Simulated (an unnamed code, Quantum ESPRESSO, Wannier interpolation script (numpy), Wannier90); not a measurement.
**honeycomb sheet of HgSe: topological class of the filled bands**

Do the filled bands of honeycomb sheet of HgSe carry a topological index?

Main program and level: unnamed code; PBE, plane waves, spinors with spin–orbit coupling.

## 1. Starting point

The cell holds 2 atoms: 1 Hg and 1 Se. Its edges and angles: a = 4.239 Å, b = 4.239 Å, c = 13.600 Å, α = 90.0°, β = 90.0°, γ = 120.0°. own sheet built from covalent radii, 13 A of vacuum; start for a relaxation. Vacuum lies along c.

Coordinates:

```cif
data_structure
_symmetry_space_group_name_H-M 'P 1'
_symmetry_Int_Tables_number 1
_cell_length_a 4.2392
_cell_length_b 4.2392
_cell_length_c 13.6000
_cell_angle_alpha 90.000
_cell_angle_beta 90.000
_cell_angle_gamma 120.000
_cell_volume 211.66
loop_
_atom_site_label
_atom_site_type_symbol
_atom_site_fract_x
_atom_site_fract_y
_atom_site_fract_z
_atom_site_occupancy
Hg1 Hg 0.33333 0.66667 0.52206 1
Se2 Se 0.66667 0.33333 0.47794 1
```

 

## 2. Coarse relaxation

The built sheet is only a guess, so atoms and in-plane cell are relaxed first, cheaply: no spin–orbit coupling and a coarse mesh. The height of the cell is held.

Input file input.yaml:

```yaml
crystal:
  lattice:
    - [4.239245, 0.0, 0.0]
    - [-2.119623, 3.671294, 0.0]
    - [0.0, 0.0, 13.6]
  atoms:
    - { symbol: Hg, position: [0.33333333, 0.66666667, 0.52205882] }
    - { symbol: Se, position: [0.66666667, 0.33333333, 0.47794118] }
kpoints:
  mp_grid: { grid: [5, 5, 1] }
scf:
  occupations: { method: fermi_dirac, width: 0.05 }
  max_iter: 100
hamiltonian:
  xc: pbe
relax:
  adjacent_minimum: "off"
  f_tol: 0.05
  max_steps: 40
  cell: { fix: [c, alpha, beta] }
```

Started as:

```
dft run input.yaml --threads 4 --pin off --max-ram 10240MiB --backend cpu --events-out ev --progress --plain --runs-dir out
```

Numbers of over 12 decimals in the logs are rounded to 6 here.

The program printed:

```text
Engine: dft, aarch64-unknown-linux-gnu
Pseudopotentials: kind: paw
Pseudopotential: Hg, paw, valence charge 20, recommended cutoff 420 eV (normal), Hg.paw
Pseudopotential: Se, paw, valence charge 16, recommended cutoff 420 eV (normal), Se.paw
Functional definition: PBE
  parameter kappa = 0.804
  parameter beta = 0.066725
  exchange = pbe_x(kappa = kappa, mu = beta*pi^2/3)
[...]
--- Relaxed structure (4 steps of the walk, 4 accepted, 1 SCFs on fresh bases) ---
  F+E_penalty+E_count = -19282.61525145 eV   max|allowed force component| = 4.706e-3 eV/Å   (the final SCF, on the basis selected at the relaxed cell)
  cell:  # Å, volume = 235.9081 Å³
    - [4.475449, 3.0475968134913967e-7, 0]
    - [-2.237725, 3.875853, 0]
    - [0, 0, 13.6]
  atoms:
    - { symbol: Hg, position: [0.333333, 0.666667, 0.512473] }
    - { symbol: Se, position: [0.666667, 0.333333, 0.487527] }
[key lines of the parts left out:]
SCF converged after 7 iterations
Free energy (F): -19282.615251 eV
Fermi energy:    -2.236568 eV
P = ⅓ Tr σ = -0.0261 GPa (-0.261 kbar)
```

It took 3.2 s on 4 threads of Arm Neoverse V2, shared host; peak memory 0.46 GiB; 11 s of CPU time.

Relaxation path:

| step | energy less that of the first step (eV) | largest force component (eV/Å) | pressure (GPa) | volume (Å³) |
| --- | --- | --- | --- | --- |
| 1 | 0.0000 | 0.1738 | 1.51 | 211.66 |
| 2 | -0.1204 | 0.0654 | 0.17 | 228.63 |
| 3 | -0.1306 | 0.0337 | 0.01 | 234.07 |
| 4 | -0.1319 | 0.0046 | -0.02 | 235.91 |
| 5* | -0.1328 | 0.0047 | -0.03 | 235.91 |

Relaxation steps marked * repeat the geometry before them on a plane-wave basis chosen anew for their cell, so energy and pressure can jump there.

Forces are held to the 6 operations that the run works with; a distortion that breaks them can't arise in this run.

```
cell as run  before  after  change
      a (Å)   4.239  4.475  +5.6 %
      b (Å)   4.239  4.475  +5.6 %
```

The atoms that moved most (Å, along periodic axes as changes of fractional coordinates times the final cell, across vacuum about the mean position):

```csv
atom,dx,dy,dz,length
Hg1,0.000,0.000,-0.130,0.130
Se2,0.000,0.000,0.130,0.130
```

The relaxed structure:

```xyz
2
Lattice="4.4754 0.0000 0.0000 -2.2377 3.8759 0.0000 0.0000 0.0000 13.6000" Properties=species:S:1:pos:R:3
Hg    0.0000    2.5839    6.9696
Se    2.2377    1.2920    6.6304
```

## 3. Relaxation

A finer mesh and a tighter force limit carry the relaxation on; a new start also renews the basis for the changed cell.

Input file input.yaml:

```yaml
crystal:
  lattice:
    - [4.4754494771, 3.048e-07, 0.0]
    - [-2.2377250025, 3.8758527881, 0.0]
    - [0.0, 0.0, 13.6]
  atoms:
    - { symbol: Hg, position: [0.3333333333, 0.6666666667, 0.5124732563] }
    - { symbol: Se, position: [0.6666666667, 0.3333333333, 0.4875267437] }
kpoints:
  mp_grid: { grid: [6, 6, 1] }
scf:
  occupations: { method: fermi_dirac, width: 0.05 }
  max_iter: 100
hamiltonian:
  xc: pbe
relax:
  adjacent_minimum: "off"
  f_tol: 0.01
  max_steps: 60
  cell: { fix: [c, alpha, beta] }
```

The program printed:

```text
[...]
Crystal: 2 atoms, lattice volume = 235.908 Å³
Basis set: ecut = 420 eV, 4623 PW (Γ), exchange–correlation on 60×60×192 points (8 copies of the dense FFT grid, shifted against one another)
Bands: 22, of which v1, the nominal top of the filled ones, is band 18 counted from 1 (17 counted from 0)
Symmetry: 6 space group operations
[...]
k-points: 7 of 36 (time reversal used)
[...]
-0.000000      -0.012762      -0.000000
        0.000000      -0.000000       0.000387
  P = ⅓ Tr σ = -0.0084 GPa (-0.084 kbar)
--- Relaxed structure (2 steps of the walk, 2 accepted, 1 SCFs on fresh bases) ---
[...]
cell:  # Å, volume = 235.1402 Å³
    - [4.468160, 3.0429516453128185e-7, 0]
    - [-2.234080, 3.869540, 0]
    - [0, 0, 13.6]
  atoms:
    - { symbol: Hg, position: [0.333333, 0.666667, 0.512746] }
    - { symbol: Se, position: [0.666667, 0.333333, 0.487254] }
[key lines of the parts left out:]
SCF converged after 5 iterations
Free energy (F): -19282.630265 eV
Fermi energy:    -2.205313 eV
```

Wall time 2.2 s (4 threads); peak memory 0.47 GiB; 7.9 s of CPU time.

Relaxation path:

```csv
step,energy less that of the first step (eV),largest force component (eV/Å),pressure (GPa),volume (Å³)
1,0.0000,0.0040,-0.05,235.91
2,-0.0003,0.0057,-0.01,235.14
3*,-0.0003,0.0057,-0.01,235.14
```

Relaxation steps marked * repeat the geometry before them on a plane-wave basis chosen anew for their cell, so energy and pressure can jump there.

Forces are held to the 6 operations that the run works with; a distortion that breaks them can't arise in this run.

| cell as run | before | after | change |
| --- | --- | --- | --- |
| a (Å) | 4.475 | 4.468 | -0.2 % |
| b (Å) | 4.475 | 4.468 | -0.2 % |

The relaxed structure:

```xyz
2
Lattice="4.4682 0.0000 0.0000 -2.2341 3.8695 0.0000 0.0000 0.0000 13.6000" Properties=species:S:1:pos:R:3
Hg    0.0000    2.5797    6.9733
Se    2.2341    1.2898    6.6267
```

The relaxations use PAW potentials, the runs below norm-conserving ones.

## 4. The state with spin–orbit coupling, the unnamed code

Spin–orbit coupling can change the order of the bands, so the run uses two-component states.

Input file input.yaml:

```yaml
crystal:
  lattice:
    - [4.4681599443, 3.043e-07, 0.0]
    - [-2.2340802357, 3.8695398678, 0.0]
    - [0.0, 0.0, 13.6]
  atoms:
    - { symbol: Hg, position: [0.3333333333, 0.6666666667, 0.5127456437] }
    - { symbol: Se, position: [0.6666666667, 0.3333333333, 0.4872543563] }
kpoints:
  mp_grid: { grid: [6, 6, 1] }
  band_path:
    path:
      - [0.0, 0.0, 0.0]
      - [0.5, 0.0, 0.0]
      - [0.3333333333, 0.3333333333, 0.0]
      - [0.0, 0.0, 0.0]
    npoints: 15
scf:
  occupations: { method: fermi_dirac, width: 0.05 }
  n_extra_bands: 4
  max_iter: 120
hamiltonian:
  xc: pbe
  pseudopotentials: { kind: nc_fr }
magnetization:
  noncollinear: true
  spin_orbit: true
basis:
  ecutwfc: 940.0
output:
  write_bands: true
  eigenvalues: true
checkpoint:
  write: ck
```

The program printed:

```text
Warning: basis.ecutwfc = 940 eV is below the records' recommended 1170.089609 eV, and the density's cutoff is lower with it unless basis.ecutrho_ratio is high enough to keep the records' density cutoff: compare with a run at a higher cutoff
[...]
--- Band table (eV; the first three rows and the last of 7) ---
  k-point 0: bands = [... 32 lower, -2.3358, -2.3358, -2.2460, -2.2460, -2.1084, -2.1084, 2.3367, 2.3367]
  k-point 1: bands = [... 32 lower, -3.3494, -3.3254, -2.6158, -2.5877, -0.7413, -0.6760, 2.3455, 2.4365]
  k-point 2: bands = [... 32 lower, -3.3535, -3.3321, -3.0096, -2.9862, 0.0236, 0.0933, 2.0523, 2.1260]
  k-point 6: bands = [... 32 lower, -4.8434, -4.7051, -2.5825, -2.5174, 0.9410, 1.0842, 2.5929, 2.7459]
[key lines of the parts left out:]
SCF converged after 7 iterations
Magnetization: |M| = 0.0000 μB,  M = (+0.0000, +0.0000, +0.0000) μB
Free energy (F): -7838.945112 eV
Fermi energy:    -2.171197 eV
```

Elapsed: 46 s, on 4 threads; peak memory 2.3 GiB; 3 min of CPU time.

Read from the output:

```
Fermi energy                      : -2.171 eV
gap, the smaller of mesh and path : 0.082 eV
```

The run, held to time reversal, converged; its Fermi energy lies at -2.17 eV on this program's zero.

The cutoff lies under the one recommended for these potentials, to save time; total energies need not be converged at it.

## 5. Topological invariants

The run restarts from the converged density, follows the filled states over planes of the zone, and reads parities where the symmetry of the state allows it.

input.yaml, the sections that differ from step 4:

```yaml
kpoints:
  mp_grid: { grid: [6, 6, 1] }
checkpoint:
  read: ck
output:
  topological_invariants: true
# crystal, scf, hamiltonian, magnetization, basis: as in step 4
```

The program printed:

```text
[...]
Crystal: 2 atoms, lattice volume = 235.140 Å³
Basis set: ecut = 940 eV, 15355 PW (Γ)
Bands: 40, of which v1, the nominal top of the filled ones, is band 36 counted from 1 (35 counted from 0)
Symmetry: 6 space group operations + 6 with time reversal
[...]
k-points: 7 of 36 (time reversal used)
[...]
--- Topological invariants of the lowest 36 bands, as many as the electrons (of this functional, at the state reached) ---
  two sampled axes: the sheet's index is ν = 1
  bands 36 and 37 are separated throughout the plane, as estimated from the states at the SCF's k-points
  smallest direct gap kept (no minimum is searched for): 0.1305 eV, known to 5.5e-4 eV, at k = (0.0052, 0.9948, 0.0000) in reciprocal vectors
  plane       ν
  k3 = 0      1
[key lines of the parts left out:]
Converged-ψ floor refinement (derivative, response, wavefunction or occupation consumer): ⟨swp⟩=8.0  Hψ=2137  notcnv=0
SCF converged after 3 iterations
Magnetization: |M| = 0.0000 μB,  M = (+0.0000, +0.0000, +0.0000) μB
Free energy (F): -7838.945112 eV
Fermi energy:    -2.171202 eV
```

It took 38 s on 4 threads; peak memory 2.1 GiB; 2.4 min of CPU time.

Planes of the zone:

| normal | place | result |
| --- | --- | --- |
| b3 | centre | ν = 1 |

The Z₂ index is 1: the filled bands are those of a quantum spin Hall system, with protected edge states across the direct gap.

## 6. Results

| Item | Value |
| --- | --- |
| direct gap between filled and empty bands | open |
| Z₂ index of the sheet | 1 |

In words: The Z₂ index is 1: the filled bands are those of a quantum spin Hall system, with protected edge states across the direct gap. Semilocal functionals can invert narrow gaps falsely.

[Logs and program files are shortened in this print: banners, set-up blocks, solver, clock and traceback lines can be left out without a mark of their own.]

[Logs are printed without paths, hosts, clocks, repeated set-up lines and the standing remarks that a program may print on its own settings, such as how far it seeks lower states.]

[Hosts, paths, dates, database ids (printed as entryN), source tags and the programs' standing remarks are cut or masked in the printed files.]

[Where a cell is said to come from a database of computed structures, the database is the Materials Project.]

[Lattice constants of own cells that a recipe calls measured were typed without a cited source.]

[This study's Quantum ESPRESSO runs used version 7.5.]
